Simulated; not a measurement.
# 1T-PbI2 bilayer (AB) in a perpendicular field

What dipole does a perpendicular field induce in the 1T-PbI2 bilayer (AB), and does the gap follow? A positive field points along +c.

Program: an electronic-structure code. Level of theory: plane-wave DFT, PBE-D3(BJ), built-in PAW, in the first sound run; inputs show where later runs differ. Results are calculated unless marked as measured.

This is a report of a sequence of runs, with most program output left out.

## 1. Starting point

The cell holds 6 atoms: 4 I and 2 Pb. Cell: a = 4.660 Å, b = 4.660 Å, c = 44.778 Å, α = 90.0°, β = 90.0°, γ = 120.0°. Regions: layer 1: 1T-PbI2, 3 atoms (2 I and 1 Pb); layer 2: 1T-PbI2, 3 atoms (2 I and 1 Pb). Vacuum lies along c.

Structure file:

```cif
data_structure
_symmetry_space_group_name_H-M 'P 1'
_symmetry_Int_Tables_number 1
_cell_length_a 4.6600
_cell_length_b 4.6600
_cell_length_c 44.7777
_cell_angle_alpha 90.000
_cell_angle_beta 90.000
_cell_angle_gamma 120.000
_cell_volume 842.10
loop_
_atom_site_label
_atom_site_type_symbol
_atom_site_fract_x
_atom_site_fract_y
_atom_site_fract_z
_atom_site_occupancy
I1 I 0.66667 0.33333 0.42320 1
Pb2 Pb 0.00000 0.00000 0.44318 1
I3 I 0.33333 0.66667 0.46315 1
I4 I 0.00000 0.00000 0.53685 1
Pb5 Pb 0.33333 0.66667 0.55682 1
I6 I 0.66667 0.33333 0.57680 1
```

## 2. Relaxing the slab

The starting cell is a guess, so the in-plane lattice and the atoms are relaxed first, with the slab cut off from its images along the normal.

Contents of input.yaml:

```yaml
crystal:
  lattice:
    - [4.66, 0.0, 0.0]
    - [-2.33, 4.0356783816, 0.0]
    - [0.0, 0.0, 44.7777087644]
  atoms:
    - { symbol: I, position: [0.6666666667, 0.3333333333, 0.4232016448] }
    - { symbol: Pb, position: [0.0, 0.0, 0.4431764764] }
    - { symbol: I, position: [0.3333333333, 0.6666666667, 0.463151308] }
    - { symbol: I, position: [0.0, 0.0, 0.536848692] }
    - { symbol: Pb, position: [0.3333333333, 0.6666666667, 0.5568235236] }
    - { symbol: I, position: [0.6666666667, 0.3333333333, 0.5767983552] }
  periodic: [true, true, false]
kpoints:
  mp_grid: { grid: [12, 12, 1] }
hamiltonian:
  xc: pbe
  dispersion: d3bj
scf:
  occupations: { method: fermi_dirac, width: 0.05 }
  convergence: { dr2_threshold: 1.0e-09 }
relax:
  f_tol: 0.004
  max_steps: 90
  cell: {}
output:
  write_potential: true
  write_density: true
  volumetric_format: npy
```

Started as:

```console
$ dft run input.yaml --threads 4 --pin off --max-ram 6144MiB --backend cpu --events-out ev --progress --plain --runs-dir out
```

It took 3.1 min on 4 threads of Arm Neoverse V2, shared host; peak memory 1.9 GiB; 12 min of CPU time.

Relaxation path:

```csv
step,energy less that of the first step (eV),largest force component (eV/Å),volume (Å³)
1,0.0000,4.1700,842.10
2,-3.7918,2.6690,876.70
3,-5.5975,1.6616,897.45
4,-6.4264,0.9105,914.05
5,-6.7730,0.4002,927.72
6,-6.9500,0.2770,921.36
7,-7.0739,0.1589,911.29
8,-7.1725,0.0983,893.23
9,-7.2535,0.0674,867.86
10,-7.3121,0.0436,837.93
11,-7.3386,0.0249,807.15
12,-7.3397,0.0083,802.08
13,-7.3398,0.0024,802.12
14,-7.3398,0.0003,803.52
15*,-7.3386,0.0003,803.52
```

Relaxation steps marked * repeat the geometry before them on a plane-wave basis chosen anew for their cell, so energy and pressure can jump there.

The run keeps the 12 symmetry operations that it works with, so distortions that break them were not tested.

```csv
cell as run,before,after,change
a (Å),4.660,4.552,-2.3 %
b (Å),4.660,4.552,-2.3 %
```

The atoms that moved most (Å, along periodic axes as changes of fractional coordinates times the final cell, across vacuum about the mean position):

```csv
atom,dx,dy,dz,length
I1,0.000,0.000,-2.002,2.002
I6,0.000,0.000,2.002,2.002
Pb5,0.000,0.000,0.994,0.994
Pb2,0.000,0.000,-0.994,0.994
I3,0.000,0.000,0.009,0.009
I4,0.000,0.000,-0.009,0.009
```

Final coordinates:

```xyz
6
Lattice="4.5520 0.0000 0.0000 -2.2760 3.9421 0.0000 0.0000 0.0000 44.7777" Properties=species:S:1:pos:R:3
I     2.2760    1.3140   16.9481
Pb    0.0000    0.0000   18.8503
I     0.0000    2.6281   20.7474
I     0.0000    0.0000   24.0303
Pb    0.0000    2.6281   25.9274
I     2.2760    1.3140   27.8296
```

Numbers from this step:

```
gap on the k-mesh : 2.460 eV
```

The lattice constant a goes from 4.660 to 4.552 Å.

## 3. Atoms held, field 0

A sawtooth potential applies the field, turning back in the middle of the vacuum. With the dipole correction the typed value is the field outside the slab. The induced dipole is small, so the SCF threshold is tight.

The cell differs from the one that the last finished run ended in (c 44.778 → 28.881 Å).

Contents of input.yaml:

```yaml
crystal:
  lattice:
    - [4.551990656, 0.0, 0.0]
    - [-2.275995328, 3.9421395459, 0.0]
    - [0.0, 0.0, 28.881462841]
  atoms:
    - { symbol: I, position: [0.6666666667, 0.3333333333, 0.3116185648] }
    - { symbol: Pb, position: [0.0, 0.0, 0.3774799607] }
    - { symbol: I, position: [0.3333333333, 0.6666666667, 0.4431674985] }
    - { symbol: I, position: [0.0, 0.0, 0.5568325015] }
    - { symbol: Pb, position: [0.3333333333, 0.6666666667, 0.6225200393] }
    - { symbol: I, position: [0.6666666667, 0.3333333333, 0.6883814352] }
kpoints:
  mp_grid: { grid: [12, 12, 1] }
  band_path:
    path: [[0, 0, 0], [0.5, 0, 0], [0.33333333, 0.33333333, 0], [0, 0, 0]]
    npoints: 16
hamiltonian:
  xc: pbe
  dispersion: d3bj
scf:
  occupations: { method: fermi_dirac, width: 0.02585 }
  convergence: { dr2_threshold: 1.0e-10 }
efield:
  axis: 3
  dipole_correction: true
  ramp_position: 0.97
  ramp_width: 0.06
  amplitude: 0
output:
  dos: { projected: true, e_range: [-6, 5] }
  bader: true
  write_potential: true
  write_density: true
  volumetric_format: npy
  elf: true
```

Wall time 39 s (4 threads); peak memory 1.6 GiB.

This step gave:

```
dipole along the normal            : -1.03e-6 e·Å
gap along the path                 : 2.459 eV
smallest direct gap along the path : 2.498 eV
ionisation energy, upper face      : 6.245 eV
electron affinity, upper face      : 3.787 eV
gap, the smaller of path and mesh  : 2.459 eV
```

Running mean over a fixed 2.7 Å (it still follows the layers) of the planar mean; the ramp of the sawtooth is left out. The electron's electrostatic potential energy less the Fermi level by z:

```csv
z (Å),electron's electrostatic potential energy less the Fermi level (eV)
4,4.98
5,4.98
6,4.94
7,4.18
8,2.17
9,-0.315
10,-2.94
11,-3.47
12,-2.62
13,0.206
14,1.94
15,1.86
16,-0.127
17,-2.84
18,-3.47
19,-2.74
20,0.0425
21,2.44
22,4.38
23,4.95
24,4.98
25,4.98
```

The density of states has structure finer than the step of the table below, so its rows give means over 0.25 eV, whole bins alone (the curve runs from -6 to 3.18 eV). Peaks (eV: height): -3.330: 15.3, -2.500: 18.2, -2.250: 15.8, -2.000: 29.2, -1.890: 20.8, 2.520: 30.1, 2.930: 15.1.

Density of states against energy, zero at the Fermi level of the run, which the smearing sets inside the gap; means over each step:

energy (eV), density of states (states/eV a cell) and a bar:
```
    -4.50        0.0 
    -4.25        1.9 ####
    -4.00        6.3 ############
    -3.75        4.7 #########
    -3.50        6.4 ############
    -3.25        8.5 ################
    -3.00        9.5 ##################
    -2.75        5.6 ##########
    -2.50       10.6 ####################
    -2.25       11.2 #####################
    -2.00       16.2 ##############################
    -1.75        5.6 ##########
    -1.50        7.4 ##############
    -1.25        2.7 #####
    -1.00        0.0 
    -0.75        0.0 
    -0.50        0.0 
    -0.25        0.0 
     0.00        0.0 
     0.25        0.0 
     0.50        0.0 
     0.75        0.0 
     1.00        0.0 
     1.25        0.1 
     1.50        0.8 #
     1.75        3.5 #######
     2.00        6.1 ###########
     2.25        9.5 #################
     2.50       12.6 #######################
     2.75        8.8 ################
     3.00        7.6 ##############
```

Projected DOS per atom over height of the atomic layer and energy from the Fermi level. Layers: I Pb I I Pb I from below.

Ten even steps from '0' (0.00 states/eV) to '9' (3.65 states/eV), each cell a mean:
```
151151
191191
171171
020020
000000
000000
000000
000000
000000
000000
101101
313313
808808
705507
414414
424424
212212
112211
000000
000000
000000
000000
```
Columns: height of the atomic layer (Å) from 9 to 19.9 (not evenly spaced); rows upwards: energy from the Fermi level (eV) from -5.96 to 3.13.

Electronic bands along the path, in eV, zero at the Fermi level of the run, which the smearing sets inside the gap:

```csv
point,band 45,band 46,band 47,band 48,band 49,band 50,band 51,band 52
Γ,-1.91,-1.85,-1.85,-1.30,1.20,1.31,2.14,2.14
halfway,-1.99,-1.85,-1.58,-1.41,1.67,1.97,2.49,2.57
M,-2.13,-2.01,-1.95,-1.77,1.79,1.99,2.60,2.81
halfway,-2.17,-2.05,-1.78,-1.46,2.22,2.32,2.49,2.64
K,-2.37,-2.20,-1.48,-1.48,2.29,2.49,2.49,2.73
halfway,-2.18,-1.87,-1.51,-1.30,2.10,2.21,2.23,2.53
Γ,-1.91,-1.85,-1.85,-1.30,1.20,1.31,2.14,2.14
```

ELF in the ca plane at fractional y = 0.000, with atoms of Pb and I within 0.2 Å of it. It is the smooth field of the valence electrons, not physical close to the nuclei.

Ten even steps from '0' (0.00) to '9' (0.76), each cell a mean:
```
00000000000000000000135400354100005997334797
00000000000000000001124544542110003898767885
00000000000000001344322455432333101599999862
00000000000000124678753222224687510158987521
00000000000000246899985211147999840013432122
00000000000001257999997300268999951000000123
00000000000000247999986210258999851001111123
00000000000000135789864211136898620036765322
00000000000000013466532344323465300379999742
00000000000000000122123555532121001799888973
00000000000000000000135421453100004998546896
00000000000000000000135300254100005996344787
```
Columns run along c (16.0 Å, from fractional 0.07 to 0.62 of the cell), rows up along a (4.6 Å). Atoms in or near the plane, at fractional coordinates: Pb at (0.38, 0.00), I at (0.56, 0.00).

Valence density in the ca plane at fractional y = 0.000, with atoms of Pb and I within 0.2 Å of it. It is the smooth field of the valence electrons, not physical close to the nuclei.

Values in units of 1e0 e/Å³, 7 rows by 16 columns, each cell a mean:
```
0.0 0.0 0.0 0.0 0.0 0.0 0.0 0.1 2.2 3.5 0.2 0.0 0.1 1.9 6.4 0.4
0.0 0.0 0.0 0.0 0.0 0.0 0.0 0.1 0.3 0.5 0.1 0.1 0.0 0.3 0.5 0.2
0.0 0.0 0.0 0.0 0.0 0.0 0.1 0.2 0.1 0.1 0.2 0.1 0.0 0.1 0.1 0.1
0.0 0.0 0.0 0.0 0.0 0.0 0.1 0.2 0.1 0.1 0.2 0.2 0.0 0.0 0.0 0.1
0.0 0.0 0.0 0.0 0.0 0.0 0.1 0.1 0.1 0.1 0.1 0.1 0.0 0.1 0.2 0.1
0.0 0.0 0.0 0.0 0.0 0.0 0.0 0.1 0.7 1.0 0.1 0.0 0.0 0.5 1.1 0.2
0.0 0.0 0.0 0.0 0.0 0.0 0.0 0.1 3.0 4.8 0.2 0.0 0.1 2.8 9.7 0.4
```
Columns run along c (16.0 Å, from fractional 0.07 to 0.62 of the cell), rows up along a (4.6 Å). Atoms in or near the plane, at fractional coordinates: Pb at (0.38, 0.00), I at (0.56, 0.00).

Electrostatic potential energy in the ca plane at fractional y = 0.000, with atoms of Pb and I within 0.2 Å of it. With pseudopotentials it is smooth inside the atoms' cores, unlike the true potential.

Values in eV, 7 rows by 16 columns, each cell a mean:
```
  5   5   5   5   5   5   5   1 -24 -28  -3   4   4 -11  -8  -4
  5   5   5   5   5   5   5   3  -7 -10   2   4   5  -2  -8   1
  5   5   5   5   5   5   3   2   2   2   2   3   5   4   3   1
  5   5   5   5   5   5   3   1   3   3   1   2   5   5   4   0
  5   5   5   5   5   5   4   2   1   1   2   3   5   4   2   1
  5   5   5   5   5   5   5   2 -13 -18   1   4   4  -6 -13   0
  5   5   5   5   5   5   5   1 -25 -28  -4   4   4 -10  -3  -5
```
Columns run along c (16.0 Å, from fractional 0.07 to 0.62 of the cell; values clipped at the 3rd and 97th percentile), rows up along a (4.6 Å). Atoms in or near the plane, at fractional coordinates: Pb at (0.38, 0.00), I at (0.56, 0.00).

The gap is 2.46 eV, with the valence edge 6.25 eV and the conduction edge 3.79 eV under the upper vacuum level. Spin-orbit coupling, left out in this run, matters for the bands of elements this heavy.

## 4. Single point, field 0.1 V/Å

Changes to input.yaml since step 3:

```diff
@@ -28,6 +28,4 @@
   ramp_width: 0.06
-  amplitude: 0
+  amplitude: 0.1
 output:
-  dos: { projected: true, e_range: [-6, 5] }
-  bader: true
   write_potential: true
@@ -35,2 +33 @@
   volumetric_format: npy
-  elf: true
```

Wall time 35 s (4 threads); peak memory 1.4 GiB; 2.3 min of CPU time.

The dipole is 0.113 e·Å, and the gap 2.409 eV.

## 5. Single point, field -0.1 V/Å

Changes to input.yaml since step 4:

```diff
@@ -28,3 +28,3 @@
   ramp_width: 0.06
-  amplitude: 0.1
+  amplitude: -0.1
 output:
```

Wall time 35 s (4 threads); peak memory 1.4 GiB; 2.3 min of CPU time.

The dipole is -0.113 e·Å, and the gap 2.409 eV.

## 6. Single point, field 0.5 V/Å

Changes to input.yaml since step 5:

```diff
@@ -28,3 +28,3 @@
   ramp_width: 0.06
-  amplitude: -0.1
+  amplitude: 0.5
 output:
```

It took 36 s on 4 threads; peak memory 1.4 GiB.

The dipole is 0.565 e·Å, and the gap 1.881 eV.

## 7. Single point, field -0.3 V/Å

Changes to input.yaml since step 6:

```diff
@@ -28,4 +28,6 @@
   ramp_width: 0.06
-  amplitude: 0.5
+  amplitude: -0.3
 output:
+  dos: { projected: true, e_range: [-6, 5] }
+  bader: true
   write_potential: true
@@ -33 +35,2 @@
   volumetric_format: npy
+  elf: true
```

It took 41 s on 4 threads; peak memory 1.6 GiB; 2.7 min of CPU time.

The dipole is -0.339 e·Å, and the gap 2.161 eV.

## 8. Response, atoms held

This step: plane-wave DFT, PBE-D3(BJ), built-in PAW; response to a field along the normal, atoms held.

The dipoles give the slope, and the difference of two potentials shows where the field is screened.

This step gave:

- equivalent conductor thickness p/(ε₀AE): 11.37 Å
- distance between the outer atoms: 10.88 Å

The dipole of the cell by applied field:

```csv
applied field (V/Å),dipole of the cell (e·Å)
-0.300,-0.339
-0.100,-0.113
0.000,-1.0e-6
0.100,0.113
0.500,0.565
```

Local field over the applied field, running mean. From the potentials at -0.1 and 0.1 V/Å; running mean over 2.5 Å. Table of local field over applied field by z:

```csv
z (Å),local field over applied field
4.5,0.999
5.0,0.996
5.5,0.987
6.0,0.964
6.5,0.907
7.0,0.797
7.5,0.645
8.0,0.474
8.5,0.311
9.0,0.182
9.5,0.114
10.0,0.0924
10.5,0.0893
11.0,0.0890
11.5,0.0904
12.0,0.0977
12.5,0.131
13.0,0.208
13.5,0.305
14.0,0.377
14.5,0.398
15.0,0.364
15.5,0.283
16.0,0.186
16.5,0.120
17.0,0.0945
17.5,0.0902
18.0,0.0888
18.5,0.0895
19.0,0.0950
19.5,0.124
20.0,0.208
20.5,0.348
21.0,0.515
21.5,0.683
22.0,0.827
22.5,0.924
23.0,0.971
23.5,0.990
24.0,0.997
24.5,0.999
```

Electrons, planar mean, per unit field. The induced electron density by z:

z (Å), induced electron density (e/Å³ per V/Å) and a bar from the least value:
```
      4.5    0.00001 ###############
      5.0    0.00002 ###############
      5.5    0.00006 ###############
      6.0    0.00017 ################
      6.5    0.00048 #################
      7.0    0.00123 #####################
      7.5    0.00255 ###########################
      8.0    0.00319 ##############################
      8.5    0.00167 #######################
      9.0    0.00087 ###################
      9.5    0.00021 ################
     10.0   -0.00030 ##############
     10.5   -0.00044 #############
     11.0    0.00015 ################
     11.5    0.00044 #################
     12.0    0.00002 ###############
     12.5   -0.00015 ##############
     13.0   -0.00136 #########
     13.5   -0.00198 ######
     14.0   -0.00198 ######
     14.5    0.00030 #################
     15.0    0.00227 ##########################
     15.5    0.00172 #######################
     16.0    0.00108 ####################
     16.5    0.00013 ################
     17.0   -0.00017 ##############
     17.5   -0.00046 #############
     18.0    0.00002 ###############
     18.5    0.00048 #################
     19.0    0.00015 ################
     19.5   -0.00014 ##############
     20.0   -0.00121 ##########
     20.5   -0.00198 ######
     21.0   -0.00325 
     21.5   -0.00221 #####
     22.0   -0.00099 ###########
     22.5   -0.00038 #############
     23.0   -0.00013 ###############
     23.5   -0.00004 ###############
     24.0   -0.00001 ###############
     24.5    0.00000 ###############
```

The smaller of the gaps on the path and on the k-mesh, counted as 0 under 0.03 eV. Table of gap by applied field:

```csv
applied field (V/Å),gap (eV)
-0.300,2.16
-0.100,2.41
0.000,2.46
0.100,2.41
0.500,1.88
```

By hand: between -0.1 and 0.1 V/Å the dipole changes by 0.2256 e·Å, a slope of 1.128 e·Å²/V. A perfect conductor of thickness t has p = ε₀AEt, so t = 180.95 × 1.128 / 17.945 = 11.37 Å (e/ε₀ = 180.95 V·Å, A in Å²).

The induced dipole is that of a conductor 11.37 Å thick.

## 9. With spin-orbit coupling

This step: plane-wave DFT, PBE, fully relativistic PAW with spin-orbit coupling.

Heavy atoms split their bands by spin-orbit coupling, so this run uses fully relativistic files and two-component states.

Changes to input.yaml since step 7:

```diff
@@ -19,6 +19,9 @@
   xc: pbe
-  dispersion: d3bj
+  pseudopotentials: { kind: paw_fr }
+magnetization:
+  noncollinear: true
+  spin_orbit: true
 scf:
   occupations: { method: fermi_dirac, width: 0.02585 }
-  convergence: { dr2_threshold: 1.0e-10 }
+  convergence: { dr2_threshold: 1.0e-09 }
 efield:
@@ -28,6 +31,4 @@
   ramp_width: 0.06
-  amplitude: -0.3
+  amplitude: 0
 output:
-  dos: { projected: true, e_range: [-6, 5] }
-  bader: true
   write_potential: true
@@ -35,2 +36 @@
   volumetric_format: npy
-  elf: true
```

The job ended after 4.9 min (4 threads; peak memory 5.1 GiB).

Numbers from this step:

```yaml
gap_on_the_k_mesh: 1.660 eV
dipole_along_the_normal: -1.74e-5 e·Å
gap_along_the_path: 1.659 eV
smallest_direct_gap_along_the_path: 1.660 eV
ionisation_energy_upper_face: 6.058 eV
electron_affinity_upper_face: 4.399 eV
gap_the_smaller_of_path_and_mesh: 1.659 eV
```

The electronic bands at the labelled points (eV, zero at the Fermi level of the run, which the smearing sets inside the gap):

```csv
point,band 93,band 94,band 95,band 96,band 97,band 98,band 99,band 100
Γ,-1.27,-1.27,-0.85,-0.85,0.81,0.81,0.87,0.87
halfway,-1.17,-1.17,-1.02,-1.02,1.45,1.45,1.64,1.64
M,-1.42,-1.42,-1.34,-1.34,1.67,1.67,1.81,1.81
halfway,-1.38,-1.38,-1.13,-1.13,1.95,1.95,2.04,2.04
K,-1.16,-1.16,-1.14,-1.14,2.10,2.10,2.14,2.14
halfway,-1.18,-1.18,-0.95,-0.95,1.71,1.71,1.75,1.75
Γ,-1.27,-1.27,-0.85,-0.85,0.81,0.81,0.87,0.87
```

The gap is 1.66 eV, with the valence edge 6.06 eV and the conduction edge 4.40 eV under the upper vacuum level.

(Part 1 of 2 ends here.)

[Logs are printed without paths, hosts, clocks, repeated set-up lines and the standing remarks that a program may print on its own settings, such as how far it seeks lower states.]

[Hosts, paths, dates, database ids (printed as entryN), source tags and the programs' standing remarks are cut or masked in the printed files.]

[Maps of the electrostatic potential energy from the program leave out the sawtooth potential of an applied field or a dipole correction, so their vacuum need not be flat; planar profiles and work functions include it.]
